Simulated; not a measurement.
# 1T-NiS2 monolayer: dipole of the cell against applied field, fitted and tested on a withheld row

System: 1T-NiS2 monolayer, 2 S and 1 Ni in the cell. Cell as run: a = 3.316, b = 3.316, c = 20.359 Å, angles 90.0, 90.0, 120.0°, 3 atoms. From the study “1T-NiS2 monolayer in a perpendicular field”.

Method: plane-wave DFT, PBE-D3(BJ), built-in PAW; response to a field along the normal, atoms held. Semilocal functionals give gaps that are too small, and excitons are not included. The main runs have no spin polarisation; a magnetic state could lie lower and would change these results.

Results; the value marked ? is withheld:

| applied field (V/Å) | dipole of the cell (e·Å) |
| --- | --- |
| -0.25 | ? |
| -0.03 | -0.0071 |
| 0 | 0.0000 |
| 0.03 | 0.0071 |
| 0.15 | 0.0355 |
| 0.25 | 0.0592 |

**Question.** Fit the rows given and predict the dipole of the cell at applied field = -0.25 V/Å.

**Law.** In a weak field the induced dipole is proportional to the field, so the points should lie on a straight line whose intercept is the permanent dipole. In symbols, p = c0 + c1 F, with dipole of the cell in e·Å.

**Fit.** Least squares on 5 rows: the means are 0.08 for F and 0.01894 for the value; the sums about the means are Sxx = 0.0548 and Sxy = 0.012975. So c1 = Sxy/Sxx = 0.23677 and c0 = 0.01894 − c1 × 0.08 = -1.6058e-6.

| applied field (V/Å) | computed | fit | computed − fit |
| --- | --- | --- | --- |
| -0.03 | -0.0071 | -0.00710 | 0.00000 |
| 0 | 0.0000 | 0.00000 | 0.00000 |
| 0.03 | 0.0071 | 0.00710 | 0.00000 |
| 0.15 | 0.0355 | 0.03551 | -0.00001 |
| 0.25 | 0.0592 | 0.05919 | 0.00001 |

The slope, 0.237 e Å²/V, is the response of the cell; times 14.40 eV Å it is a polarisability volume α of 3.41 Å³. Over the cell's area of 9.524 Å², 4πα/A = 4.5 Å, which in a slab model is d (1 − 1/ε).

**Prediction.** At applied field = -0.25 V/Å the law predicts -0.05919 e·Å. The computed value is -0.0592 e·Å, within one unit of its last digit of the prediction. The row lies beyond the fitted rows, so this is an extrapolation. The miss is of the size of the rounding of the printed values.

Wall times in the study that this comes from, which may hold more runs than are used here (PBE-D3(BJ), NiS2, 3 atoms, k-mesh 18×18×1, cutoff 420 eV), all on 2 threads of Arm Neoverse N1, shared host:

| run | runs | wall time |
| --- | --- | --- |
| SCF, bands and DOS | 2 | 55 to 59 s each |
| SCF and bands | 4 | 36 to 38 s each |

[Hosts, paths, dates, database ids (printed as entryN), source tags and the programs' standing remarks are cut or masked in the printed files.]

[Maps of the electrostatic potential energy from the program leave out the sawtooth potential of an applied field or a dipole correction, so their vacuum need not be flat; planar profiles and work functions include it.]
